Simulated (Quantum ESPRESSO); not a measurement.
# puckered GeSe, 1 layer: a series in strain along the second axis, part 4 of 6

Aim: how the results for puckered GeSe, 1 layer change with strain along the second axis.

Quantum ESPRESSO 7.5; plane-wave DFT, PBE, GBRV ultrasoft pseudopotentials.

So far. Step 2 (Variable-cell relaxation of the reference):  The last row is no step: it is a fresh SCF in the final cell with a new plane-wave basis, -0 meV from the row before. Step 6 (Bands along a path, -4 %): Along this path the valence top lies near X and the conduction bottom near Y.

**7. Relaxation with pw.x, -3 %**

Contents of m1.relax.in:

```
&control
  prefix = 'm1.relax'
  outdir = './out'
  pseudo_dir = './pseudo'
  nstep = 40
  forc_conv_thr = 0.0003
  calculation = 'relax'
  tstress = .true.
/
&system
  ibrav = 0
  nat = 4
  ntyp = 2
  ecutwfc = 50
  ecutrho = 250
  occupations = 'smearing'
  smearing = 'fd'
  degauss = 0.002
/
&electrons
  conv_thr = 1e-09
  mixing_beta = 0.4
  electron_maxstep = 120
  mixing_mode = 'plain'
/
&ions
/
ATOMIC_SPECIES
  Ge  72.6300  ge_pbe_v1.4.uspp.F.UPF
  Se  78.9710  se_pbe_v1.uspp.F.UPF
CELL_PARAMETERS angstrom
  4.28678901100000 0.00000000000000 0.00000000000000
  0.00000000000000 3.85220333565000 0.00000000000000
  0.00000000000000 0.00000000000000 17.59600000000000
ATOMIC_POSITIONS crystal
  Ge  0.043850895600 0.000000000000 0.431073223400
  Se  0.456149104400 0.500000000000 0.426184192800
  Se  0.956149104400 0.000000000000 0.573815807200
  Ge  0.543850895600 0.500000000000 0.568926776600
K_POINTS automatic
  8 8 1 0 0 0
```

Launch:

```console
$ OMP_NUM_THREADS=1 mpirun -n 4 pw.x -nk 4 -in m1.relax.in > m1.relax.out
```

Log:

```text
[banner, memory and clock lines left out]
Program PWSCF v.7.5 starts
[...]
Message from routine setup:
[...]
number of electrons       =        40.00
     number of Kohn-Sham states=           24
     kinetic-energy cutoff     =      50.0000  Ry
     charge density cutoff     =     250.0000  Ry
[...]
number of k points=    25  Fermi-Dirac smearing, width (Ry)=  0.0020
[...]
Dense  grid:   130975 G-vectors     FFT dimensions: (  48,  40, 180)
[...]
negative rho (up, down):  2.141E-04 0.000E+00
     Starting wfcs are   26 randomized atomic wfcs
[...]
negative rho (up, down):  2.272E-04 0.000E+00
[...]
estimated scf accuracy    <       0.07012926 Ry
[...]
negative rho (up, down):  2.726E-04 0.000E+00
[...]
estimated scf accuracy    <       0.00866031 Ry
[...]
negative rho (up, down):  3.326E-04 0.000E+00
[...]
estimated scf accuracy    <       0.00242542 Ry
[...]
negative rho (up, down):  3.510E-04 0.000E+00
[...]
estimated scf accuracy    <       0.00007098 Ry
[...]
negative rho (up, down):  3.619E-04 0.000E+00
[...]
estimated scf accuracy    <       0.00001057 Ry
[...]
negative rho (up, down):  3.693E-04 0.000E+00
[...]
estimated scf accuracy    <       0.00000078 Ry
[...]
negative rho (up, down):  3.738E-04 0.000E+00
[...]
estimated scf accuracy    <       0.00000014 Ry
[...]
negative rho (up, down):  3.767E-04 0.000E+00
[...]
estimated scf accuracy    <       0.00000002 Ry
[...]
negative rho (up, down):  3.786E-04 0.000E+00
[...]
estimated scf accuracy    <          1.4E-09 Ry
[...]
negative rho (up, down):  3.815E-04 0.000E+00
[...]
the Fermi energy is    -0.0886 ev
!    total energy              =    -514.56312716 Ry
     estimated scf accuracy    <          4.7E-10 Ry
     smearing contrib. (-TS)   =      -0.00000000 Ry
     internal energy E=F+TS    =    -514.56312716 Ry
[...]
one-electron contribution =   -1309.81696225 Ry
     hartree contribution      =     674.78951693 Ry
     xc contribution           =    -175.82296361 Ry
     ewald contribution        =     296.28728177 Ry
     convergence has been achieved in  10 iterations
     negative rho (up, down):  3.815E-04 0.000E+00
[...]
Total force =     0.007544     Total SCF correction =     0.000090
[...]
negative rho (up, down):  3.815E-04 0.000E+00
[...]
negative rho (up, down):  3.807E-04 0.000E+00
[...]
negative rho (up, down):  3.811E-04 0.000E+00
[...]
estimated scf accuracy    <       0.00000251 Ry
[...]
negative rho (up, down):  3.814E-04 0.000E+00
[...]
estimated scf accuracy    <       0.00000025 Ry
[...]
negative rho (up, down):  3.816E-04 0.000E+00
[...]
estimated scf accuracy    <       0.00000006 Ry
[...]
negative rho (up, down):  3.817E-04 0.000E+00
[...]
estimated scf accuracy    <          3.7E-09 Ry
[...]
negative rho (up, down):  3.818E-04 0.000E+00
[...]
the Fermi energy is    -0.0893 ev
!    total energy              =    -514.56317924 Ry
     estimated scf accuracy    <          5.0E-10 Ry
     smearing contrib. (-TS)   =      -0.00000000 Ry
     internal energy E=F+TS    =    -514.56317924 Ry
[...]
one-electron contribution =   -1309.15312295 Ry
     hartree contribution      =     674.45831673 Ry
     xc contribution           =    -175.82026976 Ry
     ewald contribution        =     295.95189674 Ry
     convergence has been achieved in   5 iterations
     negative rho (up, down):  3.818E-04 0.000E+00
[...]
Total force =     0.006150     Total SCF correction =     0.000102
[...]
negative rho (up, down):  3.818E-04 0.000E+00
[...]
WARNING: bfgs curvature condition failed, Theta= 0.982
[...]
negative rho (up, down):  3.811E-04 0.000E+00
[...]
negative rho (up, down):  3.815E-04 0.000E+00
[...]
estimated scf accuracy    <       0.00000291 Ry
[...]
negative rho (up, down):  3.817E-04 0.000E+00
[...]
estimated scf accuracy    <       0.00000030 Ry
[...]
negative rho (up, down):  3.820E-04 0.000E+00
[...]
estimated scf accuracy    <       0.00000007 Ry
[...]
negative rho (up, down):  3.821E-04 0.000E+00
[...]
estimated scf accuracy    <          4.4E-09 Ry
[...]
negative rho (up, down):  3.822E-04 0.000E+00
[...]
estimated scf accuracy    <          5.5E-10 Ry
[...]
negative rho (up, down):  3.822E-04 0.000E+00
[...]
estimated scf accuracy    <          7.3E-11 Ry
[...]
negative rho (up, down):  3.822E-04 0.000E+00
[...]
estimated scf accuracy    <          1.6E-11 Ry
[...]
negative rho (up, down):  3.822E-04 0.000E+00
[...]
the Fermi energy is    -0.0917 ev
!    total energy              =    -514.56322403 Ry
     estimated scf accuracy    <          1.9E-12 Ry
     smearing contrib. (-TS)   =      -0.00000000 Ry
     internal energy E=F+TS    =    -514.56322403 Ry
[...]
one-electron contribution =   -1308.45879794 Ry
     hartree contribution      =     674.11190906 Ry
     xc contribution           =    -175.81736608 Ry
     ewald contribution        =     295.60103092 Ry
     convergence has been achieved in   8 iterations
     negative rho (up, down):  3.822E-04 0.000E+00
[...]
Total force =     0.004726     Total SCF correction =     0.000003
[...]
negative rho (up, down):  3.822E-04 0.000E+00
[...]
negative rho (up, down):  3.812E-04 0.000E+00
[...]
negative rho (up, down):  3.816E-04 0.000E+00
[...]
estimated scf accuracy    <       0.00000633 Ry
[...]
negative rho (up, down):  3.820E-04 0.000E+00
[...]
estimated scf accuracy    <       0.00000066 Ry
[...]
negative rho (up, down):  3.824E-04 0.000E+00
[...]
estimated scf accuracy    <       0.00000015 Ry
[...]
negative rho (up, down):  3.825E-04 0.000E+00
[...]
estimated scf accuracy    <          9.4E-09 Ry
[...]
negative rho (up, down):  3.826E-04 0.000E+00
[...]
estimated scf accuracy    <          1.2E-09 Ry
[...]
negative rho (up, down):  3.827E-04 0.000E+00
[...]
estimated scf accuracy    <          1.5E-10 Ry
[...]
negative rho (up, down):  3.827E-04 0.000E+00
[...]
estimated scf accuracy    <          3.2E-11 Ry
[...]
negative rho (up, down):  3.827E-04 0.000E+00
[...]
the Fermi energy is    -0.0941 ev
!    total energy              =    -514.56326841 Ry
     estimated scf accuracy    <          3.6E-12 Ry
     smearing contrib. (-TS)   =      -0.00000000 Ry
     internal energy E=F+TS    =    -514.56326841 Ry
[...]
one-electron contribution =   -1307.47149285 Ry
     hartree contribution      =     673.61922544 Ry
     xc contribution           =    -175.81312472 Ry
     ewald contribution        =     295.10212373 Ry
     convergence has been achieved in   8 iterations
     negative rho (up, down):  3.827E-04 0.000E+00
[...]
Total force =     0.002617     Total SCF correction =     0.000005
[...]
negative rho (up, down):  3.827E-04 0.000E+00
[...]
negative rho (up, down):  3.817E-04 0.000E+00
[...]
negative rho (up, down):  3.821E-04 0.000E+00
[...]
estimated scf accuracy    <       0.00000923 Ry
[...]
negative rho (up, down):  3.825E-04 0.000E+00
[...]
estimated scf accuracy    <       0.00000098 Ry
[...]
negative rho (up, down):  3.829E-04 0.000E+00
[...]
estimated scf accuracy    <       0.00000023 Ry
[...]
negative rho (up, down):  3.831E-04 0.000E+00
[...]
estimated scf accuracy    <       0.00000001 Ry
[...]
negative rho (up, down):  3.832E-04 0.000E+00
[...]
estimated scf accuracy    <          2.0E-09 Ry
[...]
negative rho (up, down):  3.833E-04 0.000E+00
[...]
estimated scf accuracy    <          2.1E-10 Ry
[...]
negative rho (up, down):  3.833E-04 0.000E+00
[...]
estimated scf accuracy    <          4.9E-11 Ry
[...]
negative rho (up, down):  3.833E-04 0.000E+00
[...]
the Fermi energy is    -0.0976 ev
!    total energy              =    -514.56328830 Ry
     estimated scf accuracy    <          4.8E-12 Ry
     smearing contrib. (-TS)   =      -0.00000000 Ry
     internal energy E=F+TS    =    -514.56328830 Ry
[...]
one-electron contribution =   -1306.37028225 Ry
     hartree contribution      =     673.06950159 Ry
     xc contribution           =    -175.80812161 Ry
     ewald contribution        =     294.54561397 Ry
     convergence has been achieved in   8 iterations
     negative rho (up, down):  3.833E-04 0.000E+00
[...]
Total force =     0.000899     Total SCF correction =     0.000005
[...]
negative rho (up, down):  3.833E-04 0.000E+00
[...]
negative rho (up, down):  3.834E-04 0.000E+00
[...]
negative rho (up, down):  3.833E-04 0.000E+00
[...]
estimated scf accuracy    <       0.00000003 Ry
[...]
negative rho (up, down):  3.833E-04 0.000E+00
[...]
estimated scf accuracy    <          4.4E-09 Ry
[...]
negative rho (up, down):  3.833E-04 0.000E+00
[...]
estimated scf accuracy    <          7.8E-10 Ry
[...]
negative rho (up, down):  3.833E-04 0.000E+00
[...]
estimated scf accuracy    <          5.6E-11 Ry
[...]
negative rho (up, down):  3.833E-04 0.000E+00
[...]
the Fermi energy is    -0.0981 ev
!    total energy              =    -514.56328913 Ry
     estimated scf accuracy    <          2.6E-12 Ry
     smearing contrib. (-TS)   =      -0.00000000 Ry
     internal energy E=F+TS    =    -514.56328913 Ry
[...]
one-electron contribution =   -1306.39963772 Ry
     hartree contribution      =     673.08406488 Ry
     xc contribution           =    -175.80795237 Ry
     ewald contribution        =     294.56023608 Ry
     convergence has been achieved in   5 iterations
     negative rho (up, down):  3.833E-04 0.000E+00
[...]
Total force =     0.000844     Total SCF correction =     0.000002
[...]
negative rho (up, down):  3.833E-04 0.000E+00
[...]
WARNING: bfgs curvature condition failed, Theta= 0.934
[...]
negative rho (up, down):  3.833E-04 0.000E+00
[...]
negative rho (up, down):  3.833E-04 0.000E+00
[...]
estimated scf accuracy    <       0.00000001 Ry
[...]
negative rho (up, down):  3.832E-04 0.000E+00
[...]
estimated scf accuracy    <          3.1E-09 Ry
[...]
negative rho (up, down):  3.832E-04 0.000E+00
[...]
estimated scf accuracy    <          2.2E-10 Ry
[...]
negative rho (up, down):  3.832E-04 0.000E+00
[...]
estimated scf accuracy    <          2.3E-11 Ry
[...]
negative rho (up, down):  3.832E-04 0.000E+00
[...]
the Fermi energy is    -0.0984 ev
!    total energy              =    -514.56328997 Ry
     estimated scf accuracy    <          8.9E-13 Ry
     smearing contrib. (-TS)   =      -0.00000000 Ry
     internal energy E=F+TS    =    -514.56328997 Ry
[...]
one-electron contribution =   -1306.46773148 Ry
     hartree contribution      =     673.11794868 Ry
     xc contribution           =    -175.80791313 Ry
     ewald contribution        =     294.59440595 Ry
     convergence has been achieved in   5 iterations
     negative rho (up, down):  3.832E-04 0.000E+00
[...]
Total force =     0.000773     Total SCF correction =     0.000003
[...]
negative rho (up, down):  3.832E-04 0.000E+00
[...]
negative rho (up, down):  3.833E-04 0.000E+00
[...]
negative rho (up, down):  3.832E-04 0.000E+00
[...]
estimated scf accuracy    <       0.00000002 Ry
[...]
negative rho (up, down):  3.831E-04 0.000E+00
[...]
estimated scf accuracy    <          5.4E-09 Ry
[...]
negative rho (up, down):  3.830E-04 0.000E+00
[...]
estimated scf accuracy    <          2.7E-10 Ry
[...]
negative rho (up, down):  3.830E-04 0.000E+00
[...]
estimated scf accuracy    <          2.9E-11 Ry
[...]
negative rho (up, down):  3.830E-04 0.000E+00
[...]
the Fermi energy is    -0.0991 ev
!    total energy              =    -514.56329109 Ry
     estimated scf accuracy    <          9.4E-13 Ry
     smearing contrib. (-TS)   =      -0.00000000 Ry
     internal energy E=F+TS    =    -514.56329109 Ry
[...]
one-electron contribution =   -1306.58570044 Ry
     hartree contribution      =     673.17666989 Ry
     xc contribution           =    -175.80792959 Ry
     ewald contribution        =     294.65366905 Ry
     convergence has been achieved in   5 iterations
     negative rho (up, down):  3.830E-04 0.000E+00
[...]
Total force =     0.000670     Total SCF correction =     0.000001
[...]
negative rho (up, down):  3.830E-04 0.000E+00
[...]
negative rho (up, down):  3.832E-04 0.000E+00
[...]
negative rho (up, down):  3.830E-04 0.000E+00
[...]
estimated scf accuracy    <       0.00000004 Ry
[...]
negative rho (up, down):  3.828E-04 0.000E+00
[...]
estimated scf accuracy    <       0.00000001 Ry
[...]
negative rho (up, down):  3.828E-04 0.000E+00
[...]
estimated scf accuracy    <          6.4E-10 Ry
[...]
negative rho (up, down):  3.828E-04 0.000E+00
[...]
estimated scf accuracy    <          7.1E-11 Ry
[...]
negative rho (up, down):  3.827E-04 0.000E+00
[...]
the Fermi energy is    -0.0997 ev
!    total energy              =    -514.56329246 Ry
     estimated scf accuracy    <          2.2E-12 Ry
     smearing contrib. (-TS)   =      -0.00000000 Ry
     internal energy E=F+TS    =    -514.56329246 Ry
[...]
one-electron contribution =   -1306.76604843 Ry
     hartree contribution      =     673.26642391 Ry
     xc contribution           =    -175.80797573 Ry
     ewald contribution        =     294.74430779 Ry
     convergence has been achieved in   5 iterations
     negative rho (up, down):  3.827E-04 0.000E+00
[...]
Total force =     0.000544     Total SCF correction =     0.000002
[...]
negative rho (up, down):  3.827E-04 0.000E+00
[...]
negative rho (up, down):  3.831E-04 0.000E+00
[...]
negative rho (up, down):  3.828E-04 0.000E+00
[...]
estimated scf accuracy    <       0.00000009 Ry
[...]
negative rho (up, down):  3.825E-04 0.000E+00
[...]
estimated scf accuracy    <       0.00000003 Ry
[...]
negative rho (up, down):  3.824E-04 0.000E+00
[...]
estimated scf accuracy    <          1.8E-09 Ry
[...]
negative rho (up, down):  3.824E-04 0.000E+00
[...]
estimated scf accuracy    <          1.4E-10 Ry
[...]
negative rho (up, down):  3.823E-04 0.000E+00
[...]
```

The job ended after 9.1 min (4 MPI ranks of Arm Neoverse N1, shared host; peak memory 0.97 GiB; 36 min of CPU time).

Step by step:

```csv
step,energy less that of the first step (eV),largest force (eV/Å)
1,0.0000,0.0986
2,-0.0007,0.0814
3,-0.0013,0.0634
4,-0.0019,0.0367
5,-0.0022,0.0153
6,-0.0022,0.0148
7,-0.0022,0.0136
8,-0.0022,0.0117
9,-0.0022,0.0089
10,-0.0023,0.0064
```

The atoms that moved most (Å):

```csv
atom,dx,dy,dz,length
Se3,0.010,0.000,0.009,0.014
Se2,0.010,0.000,-0.009,0.014
Ge4,-0.010,0.000,0.004,0.011
Ge1,-0.010,0.000,-0.004,0.011
```

Final coordinates:

```xyz
4
Lattice="4.2868 0.0000 0.0000 0.0000 3.8522 0.0000 0.0000 0.0000 17.5960" Properties=species:S:1:pos:R:3
Ge    0.1780    0.0000    7.5815
Se    1.9654    1.9261    7.4899
Se    4.1088    0.0000   10.1061
Ge    2.3214    1.9261   10.0145
```

Read from the output:

| Item | Value |
| --- | --- |
| free energy | -7000.9903 eV |
| Fermi energy | -0.1006 eV |

**8. Self-consistent run, -3 %**

Contents of m1.scf.in:

```
&control
  prefix = 'm1.scf'
  outdir = './out'
  pseudo_dir = './pseudo'
  calculation = 'scf'
  tprnfor = .true.
/
&system
  ibrav = 0
  nat = 4
  ntyp = 2
  ecutwfc = 40
  ecutrho = 200
  occupations = 'smearing'
  smearing = 'fd'
  degauss = 0.002
  nbnd = 24
/
&electrons
  conv_thr = 1e-09
  mixing_beta = 0.4
  electron_maxstep = 120
  mixing_mode = 'plain'
/
ATOMIC_SPECIES
  Ge  72.6300  ge_pbe_v1.4.uspp.F.UPF
  Se  78.9710  se_pbe_v1.uspp.F.UPF
CELL_PARAMETERS angstrom
  4.28678901100000 0.00000000000000 0.00000000000000
  0.00000000000000 3.85220333565000 0.00000000000000
  0.00000000000000 0.00000000000000 17.59600000000000
ATOMIC_POSITIONS crystal
  Ge  0.041516353800 0.000000000000 0.430866298200
  Se  0.458483646200 0.500000000000 0.425656581200
  Se  0.958483646200 0.000000000000 0.574343418800
  Ge  0.541516353800 0.500000000000 0.569133701800
K_POINTS automatic
  8 8 1 0 0 0
```

Launch:

```console
$ OMP_NUM_THREADS=1 mpirun -n 4 pw.x -nk 4 -in m1.scf.in > m1.scf.out
```

Log:

```text
[banner, memory and clock lines left out]
Program PWSCF v.7.5 starts
[...]
Message from routine setup:
[...]
number of electrons       =        40.00
     number of Kohn-Sham states=           24
     kinetic-energy cutoff     =      40.0000  Ry
     charge density cutoff     =     200.0000  Ry
[...]
number of k points=    25  Fermi-Dirac smearing, width (Ry)=  0.0020
[...]
Dense  grid:    93749 G-vectors     FFT dimensions: (  40,  36, 150)
[...]
negative rho (up, down):  3.029E-04 0.000E+00
     Starting wfcs are   26 randomized atomic wfcs
[...]
negative rho (up, down):  2.617E-04 0.000E+00
[...]
estimated scf accuracy    <       0.07191084 Ry
[...]
negative rho (up, down):  2.734E-04 0.000E+00
[...]
estimated scf accuracy    <       0.00855353 Ry
[...]
negative rho (up, down):  3.461E-04 0.000E+00
[...]
estimated scf accuracy    <       0.00243643 Ry
[...]
negative rho (up, down):  3.421E-04 0.000E+00
[...]
estimated scf accuracy    <       0.00007214 Ry
[...]
negative rho (up, down):  3.433E-04 0.000E+00
[...]
estimated scf accuracy    <       0.00001026 Ry
[...]
negative rho (up, down):  3.460E-04 0.000E+00
[...]
estimated scf accuracy    <       0.00000074 Ry
[...]
negative rho (up, down):  3.485E-04 0.000E+00
[...]
estimated scf accuracy    <       0.00000013 Ry
[...]
negative rho (up, down):  3.506E-04 0.000E+00
[...]
estimated scf accuracy    <       0.00000002 Ry
[...]
negative rho (up, down):  3.520E-04 0.000E+00
[...]
estimated scf accuracy    <          1.2E-09 Ry
[...]
negative rho (up, down):  3.544E-04 0.000E+00
[...]
the Fermi energy is    -0.1009 ev
!    total energy              =    -514.56239083 Ry
     estimated scf accuracy    <          4.3E-10 Ry
     smearing contrib. (-TS)   =      -0.00000000 Ry
     internal energy E=F+TS    =    -514.56239083 Ry
[...]
one-electron contribution =   -1307.03478996 Ry
     hartree contribution      =     673.40287534 Ry
     xc contribution           =    -175.80959109 Ry
     ewald contribution        =     294.87911488 Ry
     convergence has been achieved in  10 iterations
     negative rho (up, down):  3.544E-04 0.000E+00
[...]
Total force =     0.000526     Total SCF correction =     0.000088
[...]
```

It took 56 s on 4 MPI ranks; peak memory 0.73 GiB.

This step gave:

| Quantity | Value |
| --- | --- |
| free energy | -7000.9780 eV |
| Fermi energy | -0.1009 eV |
| valence top, on the run's zero | -0.5527 eV |
| conduction bottom, on the run's zero | 0.3513 eV |
| gap by band count | 0.9040 eV |

(Continued in part 5 of 6.)

[Logs are printed without paths, hosts, clocks, repeated set-up lines and the standing remarks that a program may print on its own settings, such as how far it seeks lower states.]

[Hosts, paths, dates, database ids (printed as entryN), source tags and the programs' standing remarks are cut or masked in the printed files.]

[Maps of the electrostatic potential energy from the unnamed code leave out the sawtooth potential of an applied field or a dipole correction, so their vacuum need not be flat; planar profiles and work functions include it.]
